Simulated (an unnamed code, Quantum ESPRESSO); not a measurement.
**KMgH3 (Pm-3m): modes at Γ and the response to a field**

Aim: the zone-centre modes of KMgH3 (Pm-3m).

Main program and level: Quantum ESPRESSO 7.5; DFT LDA, scalar-relativistic, plane waves, JTH PAW pseudopotentials.

**1. Starting point**

Symmetry: Pm-3m, No. 221, cubic system. Conventional cell: a = 4.025 Å, b = 4.025 Å, c = 4.025 Å, α = 90.00°, β = 90.00°, γ = 90.00°. K has 12 H at 2.85 Å nearest. Nearest to Mg lie 6 H at 2.01 Å. Nearest to H lie 2 Mg at 2.01 Å and 8 H at 2.85 Å and 4 K at 2.85 Å. Farther neighbours are not listed.

**2. A first look**

Before anything dear is run, a loose run with smearing shows whether this is a metal and how far the cell is from rest.

File probe.in:

```
&control
   calculation = 'scf'
   prefix = 'x'
   outdir = './tmp'
   pseudo_dir = './pseudo'
   tprnfor = .true.
   tstress = .true.
   verbosity = 'high'
/
&system
   ibrav = 0
   nat = 5
   ntyp = 3
   ecutwfc = 50.0
   ecutrho = 250.0
   occupations = 'smearing'
   smearing = 'gaussian'
   degauss = 0.01
/
&electrons
   conv_thr = 1.0d-07
   mixing_beta = 0.7
   electron_maxstep = 100
/
ATOMIC_SPECIES
 K      39.0983  K.upf
 Mg     24.3050  Mg.upf
 H       1.0080  H.upf
CELL_PARAMETERS angstrom
     4.025000000    0.000000000    0.000000000
     0.000000000    4.025000000    0.000000000
     0.000000000    0.000000000    4.025000000
ATOMIC_POSITIONS crystal
 K      0.000000000   0.000000000   0.000000000
 Mg     0.500000000   0.500000000   0.500000000
 H      0.000000000   0.500000000   0.500000000
 H      0.500000000   0.000000000   0.500000000
 H      0.500000000   0.500000000   0.000000000
K_POINTS automatic
 4 4 4 0 0 0
```

Run with:

```bash
OMP_NUM_THREADS=1 mpirun -n 4 pw.x -nk 4 -in probe.in > probe.out
```

The program printed:

```text
[banners, grids, parts of the stress and lines that vanish by symmetry left out]
Program PWSCF v.7.5
     file K.upf: wavefunction(s)  3S 4S 3P 4P 0D renormalized
     file Mg.upf: wavefunction(s)  3P renormalized
[...]
kinetic-energy cutoff     =      50.0000  Ry
     charge density cutoff     =     250.0000  Ry
     scf convergence threshold =      1.0E-07
[...]
Exchange-correlation= SLA PW NOGX NOGC
                           (   1   4   0   0   0   0   0)
[...]
48 Sym. Ops., with inversion, found
[...]
(     0          1          0      )
                  (     0          0          1      )
[...]
(  0.0000000  1.0000000  0.0000000 )
                  (  0.0000000  0.0000000  1.0000000 )
[...]
(     0         -1          0      )
                  (     0          0          1      )
[...]
( -1.0000000  0.0000000  0.0000000 )
                  (  0.0000000  1.0000000  0.0000000 )
[...]
number of k points=    10  Gaussian smearing, width (Ry)=  0.0100
[...]
End of self-consistent calculation
[...]
the Fermi energy is     4.6956 ev
!    total energy              =    -253.17280872 Ry
[...]
convergence has been achieved in   6 iterations
[...]
atom    1 type  1   force =     0.00000000    0.00000000    0.00000000
     atom    2 type  2   force =     0.00000000    0.00000000    0.00000000
     atom    3 type  3   force =     0.00000000    0.00000000    0.00000000
     atom    4 type  3   force =     0.00000000    0.00000000    0.00000000
     atom    5 type  3   force =     0.00000000    0.00000000    0.00000000
[...]
Total force =     0.000000     Total SCF correction =     0.000000
[...]
total   stress  (Ry/bohr**3)                   (kbar)     P=      -27.81
[...]
XML data file, charge density, pseudopotentials, collected wavefunctions

   JOB DONE.
```

Wall time 4.9 s (4 MPI ranks of Intel Xeon Platinum 8488C (Sapphire Rapids), shared host); 19 s of CPU time.

Read from the output:

```
volume per atom   : 13.04 Å³
pressure          : -2.781 GPa
gap on the k-mesh : 2.065 eV
```

A gap of 2.1 eV opens on this mesh, so the crystal is taken as an insulator; the start stands at -2.8 GPa.

**3. Relaxing the cell and atoms**

The harmonic expansion starts where the forces on the atoms vanish, and stress shifts the frequencies, so cell and atoms are relaxed with tight thresholds.

File relax.in:

```
&control
   calculation = 'vc-relax'
   prefix = 'x'
   outdir = './tmp'
   pseudo_dir = './pseudo'
   tprnfor = .true.
   tstress = .true.
   forc_conv_thr = 2.0d-05
   etot_conv_thr = 1.0d-07
   nstep = 40
/
&system
   ibrav = 0
   nat = 5
   ntyp = 3
   ecutwfc = 50.0
   ecutrho = 250.0
   occupations = 'fixed'
   nbnd = 13
/
&electrons
   conv_thr = 1.0d-11
   mixing_beta = 0.7
   electron_maxstep = 100
/
&ions
/
&cell
   press_conv_thr = 0.1
/
ATOMIC_SPECIES
 K      39.0983  K.upf
 Mg     24.3050  Mg.upf
 H       1.0080  H.upf
CELL_PARAMETERS angstrom
     4.025000000    0.000000000    0.000000000
     0.000000000    4.025000000    0.000000000
     0.000000000    0.000000000    4.025000000
ATOMIC_POSITIONS crystal
 K      0.000000000   0.000000000   0.000000000
 Mg     0.500000000   0.500000000   0.500000000
 H      0.000000000   0.500000000   0.500000000
 H      0.500000000   0.000000000   0.500000000
 H      0.500000000   0.500000000   0.000000000
K_POINTS automatic
 6 6 6 0 0 0
```

Run with:

```bash
OMP_NUM_THREADS=1 mpirun -n 4 pw.x -nk 4 -in relax.in > relax.out
```

The program printed:

```text
[banners, grids, parts of the stress and lines that vanish by symmetry left out]
[banner, memory and clock lines left out]
Program PWSCF v.7.5

[...]
kinetic-energy cutoff     =      50.0000  Ry
     charge density cutoff     =     250.0000  Ry
     scf convergence threshold =      1.0E-11
[...]
energy convergence thresh.=      1.0E-07
     force convergence thresh. =      2.0E-05
     press convergence thresh. =      1.0E-01
     Exchange-correlation= SLA PW NOGX NOGC
                           (   1   4   0   0   0   0   0)
[...]
48 Sym. Ops., with inversion, found
[...]
number of k points=    20
[...]
End of self-consistent calculation
[...]
highest occupied, lowest unoccupied level (ev):     3.2415    5.3067
!    total energy              =    -253.17283399 Ry
[...]
convergence has been achieved in  11 iterations
[...]
atom    1 type  1   force =     0.00000000    0.00000000    0.00000000
     atom    2 type  2   force =     0.00000000    0.00000000    0.00000000
     atom    3 type  3   force =     0.00000000    0.00000000    0.00000000
     atom    4 type  3   force =     0.00000000    0.00000000    0.00000000
     atom    5 type  3   force =     0.00000000    0.00000000    0.00000000
     Total force =     0.000000     Total SCF correction =     0.000000
[...]
total   stress  (Ry/bohr**3)                   (kbar)     P=      -28.37
[...]
number of bfgs steps    =   0
[...]
CELL_PARAMETERS (angstrom)
[...]
ATOMIC_POSITIONS (crystal)
K                0.0000000000        0.0000000000        0.0000000000
Mg               0.5000000000        0.5000000000        0.5000000000
H                0.0000000000        0.5000000000        0.5000000000
H                0.5000000000        0.0000000000        0.5000000000
[...]
New effective cutoffs (rho, wfc):  252.18   50.47
[...]
End of self-consistent calculation
[...]
highest occupied, lowest unoccupied level (ev):     3.3489    5.4608
!    total energy              =    -253.17396107 Ry
[...]
convergence has been achieved in  14 iterations
[...]
atom    1 type  1   force =     0.00000000    0.00000000    0.00000000
     atom    2 type  2   force =     0.00000000    0.00000000    0.00000000
     atom    3 type  3   force =     0.00000000    0.00000000    0.00000000
     atom    4 type  3   force =     0.00000000    0.00000000    0.00000000
     atom    5 type  3   force =     0.00000000    0.00000000    0.00000000
     Total force =     0.000000     Total SCF correction =     0.000000
[...]
total   stress  (Ry/bohr**3)                   (kbar)     P=      -23.93
[...]
number of bfgs steps    =   1
[...]
WARNING: bfgs curvature condition failed, Theta= 0.958
[...]
CELL_PARAMETERS (angstrom)
[...]
ATOMIC_POSITIONS (crystal)
[...]
New effective cutoffs (rho, wfc):  255.89   51.21
[...]
End of self-consistent calculation
[...]
highest occupied, lowest unoccupied level (ev):     3.5136    5.6976
!    total energy              =    -253.17526126 Ry
[...]
convergence has been achieved in  18 iterations
[...]
atom    1 type  1   force =     0.00000000    0.00000000    0.00000000
     atom    2 type  2   force =     0.00000000    0.00000000    0.00000000
     atom    3 type  3   force =     0.00000000    0.00000000    0.00000000
[...]
number of bfgs steps    =   3
[...]
CELL_PARAMETERS (angstrom)
[...]
ATOMIC_POSITIONS (crystal)
[...]
New effective cutoffs (rho, wfc):  263.72   52.78
[...]
End of self-consistent calculation
[...]
highest occupied, lowest unoccupied level (ev):     3.8649    6.2034
!    total energy              =    -253.17634683 Ry
[...]
convergence has been achieved in  17 iterations
[...]
Total force =     0.000000     Total SCF correction =     0.000000
[...]
total   stress  (Ry/bohr**3)                   (kbar)     P=        0.29
[...]
number of bfgs steps    =   4
[...]
CELL_PARAMETERS (angstrom)
[...]
ATOMIC_POSITIONS (crystal)
[...]
New effective cutoffs (rho, wfc):  263.59   52.75
[...]
End of self-consistent calculation
[...]
highest occupied, lowest unoccupied level (ev):     3.8591    6.1951
!    total energy              =    -253.17634712 Ry
[...]
convergence has been achieved in  13 iterations
[...]
Total force =     0.000000     Total SCF correction =     0.000000
[...]
total   stress  (Ry/bohr**3)                   (kbar)     P=       -0.00
[...]
number of bfgs steps    =   5
[...]
small trust_radius: resetting bfgs history
[...]
CELL_PARAMETERS (angstrom)
[...]
ATOMIC_POSITIONS (crystal)
[...]
New effective cutoffs (rho, wfc):  263.59   52.75
[...]
End of self-consistent calculation
[...]
highest occupied, lowest unoccupied level (ev):     3.8591    6.1951
!    total energy              =    -253.17634712 Ry
[...]
convergence has been achieved in   9 iterations
[...]
atom    3 type  3   force =     0.00000000    0.00000000    0.00000000
     atom    4 type  3   force =     0.00000000    0.00000000    0.00000000
     atom    5 type  3   force =     0.00000000    0.00000000    0.00000000
     Total force =     0.000000     Total SCF correction =     0.000000
[...]
total   stress  (Ry/bohr**3)                   (kbar)     P=       -0.00
[...]
bfgs converged in   7 scf cycles and   6 bfgs steps
[...]
End of BFGS Geometry Optimization
     Final enthalpy           =    -253.1763471158 Ry
     File ./tmp/x.bfgs deleted, as requested
[...]
CELL_PARAMETERS (angstrom)
[...]
ATOMIC_POSITIONS (crystal)
[...]
H                0.5000000000        0.0000000000        0.5000000000
H                0.5000000000        0.5000000000        0.0000000000
[...]
Final scf calculation at the relaxed structure.
[...]
kinetic-energy cutoff     =      50.0000  Ry
     charge density cutoff     =     250.0000  Ry
     scf convergence threshold =      1.0E-13
[...]
press convergence thresh. =      1.0E-01
     Exchange-correlation= SLA PW NOGX NOGC
                           (   1   4   0   0   0   0   0)
[...]
48 Sym. Ops., with inversion, found
[...]
number of k points=    20
[...]
c_bands:  1 eigenvalues not converged
[...]
End of self-consistent calculation
[...]
highest occupied, lowest unoccupied level (ev):     3.8592    6.1951
!    total energy              =    -253.17624358 Ry
[...]
convergence has been achieved in  12 iterations
[...]
atom    1 type  1   force =     0.00000000    0.00000000    0.00000000
     atom    2 type  2   force =     0.00000000    0.00000000    0.00000000
     atom    3 type  3   force =     0.00000000    0.00000000    0.00000000
     atom    4 type  3   force =     0.00000000    0.00000000    0.00000000
     atom    5 type  3   force =     0.00000000    0.00000000    0.00000000
     Total force =     0.000000     Total SCF correction =     0.000000
[...]
total   stress  (Ry/bohr**3)                   (kbar)     P=       -0.06
[...]
XML data file, charge density, pseudopotentials, collected wavefunctions
```

Wall time 52 s (4 MPI ranks); 3.4 min of CPU time.

Relaxation path:

```
step  energy less that of the first step (eV)  largest force (eV/Å)  pressure (GPa)  volume (Å³)
   1                                   0.0000                0.0000           -2.84        65.21
   2                                  -0.0153                0.0000           -2.39        64.27
   3                                  -0.0330                0.0000           -1.67        62.88
   4                                  -0.0468                0.0000           -0.45        60.83
   5                                  -0.0478                0.0000            0.03        60.10
   6                                  -0.0478                0.0000            0.00        60.14
   7                                  -0.0478                0.0000            0.00        60.14
   8                                  -0.0464                0.0000           -0.01        60.14
```

```
conventional cell, symmetrised  before  after  change
                         a (Å)   4.025  3.918  -2.7 %
                         b (Å)   4.025  3.918  -2.7 %
                         c (Å)   4.025  3.918  -2.7 %
              volume (Å³/atom)   13.04  12.03  -7.8 %
```

The last row of the table of steps is pw.x's closing run on a basis chosen anew for the final cell, so its energy can jump.

Read from the output:

```
volume per atom   : 12.03 Å³
pressure          : -0.006000 GPa
gap on the k-mesh : 2.336 eV
```

The volume changes by -7.8 % from the cell with which this run began.

**4. Ground state**

Perturbation theory inherits every error of the wavefunctions, so the threshold is set near the limit of the arithmetic. With a gap, occupations are fixed, which also allows the response to an electric field.

File scf.in:

```
&control
   calculation = 'scf'
   prefix = 'x'
   outdir = './tmp'
   pseudo_dir = './pseudo'
   tprnfor = .true.
   tstress = .true.
/
&system
   ibrav = 0
   nat = 5
   ntyp = 3
   ecutwfc = 50.0
   ecutrho = 250.0
   occupations = 'fixed'
   nbnd = 13
/
&electrons
   conv_thr = 1.0d-12
   mixing_beta = 0.7
   electron_maxstep = 100
/
ATOMIC_SPECIES
 K      39.0983  K.upf
 Mg     24.3050  Mg.upf
 H       1.0080  H.upf
CELL_PARAMETERS angstrom
     3.917920357    0.000000000    0.000000000
     0.000000000    3.917920357    0.000000000
     0.000000000    0.000000000    3.917920357
ATOMIC_POSITIONS crystal
 K      0.000000000   0.000000000   0.000000000
 Mg     0.500000000   0.500000000   0.500000000
 H      0.000000000   0.500000000   0.500000000
 H      0.500000000   0.000000000   0.500000000
 H      0.500000000   0.500000000   0.000000000
K_POINTS automatic
 6 6 6 0 0 0
```

Run with:

```bash
OMP_NUM_THREADS=1 mpirun -n 4 pw.x -nk 4 -in scf.in > scf.out
```

The program printed:

```text
[banners, grids, parts of the stress and lines that vanish by symmetry left out]
[banner, memory and clock lines left out]
Program PWSCF v.7.5

[...]
kinetic-energy cutoff     =      50.0000  Ry
     charge density cutoff     =     250.0000  Ry
     scf convergence threshold =      1.0E-12
[...]
Exchange-correlation= SLA PW NOGX NOGC
                           (   1   4   0   0   0   0   0)
[...]
48 Sym. Ops., with inversion, found
[...]
number of k points=    20
[...]
End of self-consistent calculation
[...]
highest occupied, lowest unoccupied level (ev):     3.8592    6.1951
!    total energy              =    -253.17624358 Ry
[...]
convergence has been achieved in  12 iterations
[...]
atom    1 type  1   force =     0.00000000    0.00000000    0.00000000
     atom    2 type  2   force =     0.00000000    0.00000000    0.00000000
     atom    3 type  3   force =     0.00000000    0.00000000    0.00000000
     atom    4 type  3   force =     0.00000000    0.00000000    0.00000000
     atom    5 type  3   force =     0.00000000    0.00000000    0.00000000
     Total force =     0.000000     Total SCF correction =     0.000000
[...]
total   stress  (Ry/bohr**3)                   (kbar)     P=       -0.06
[...]
XML data file, charge density, pseudopotentials, collected wavefunctions
```

Run time: 7.1 s. Hardware: 4 MPI ranks; 27 s of CPU time.

The cell stands at -0.0060 GPa, close enough for phonons.

(Part 1 of 4 ends here.)

[Host names and launcher messages were left out of these logs when they were recorded.]

[Logs are printed without paths, hosts, clocks, repeated set-up lines and the standing remarks that a program may print on its own settings, such as how far it seeks lower states.]

[Hosts, paths, dates, database ids (printed as entryN), source tags and the programs' standing remarks are cut or masked in the printed files.]
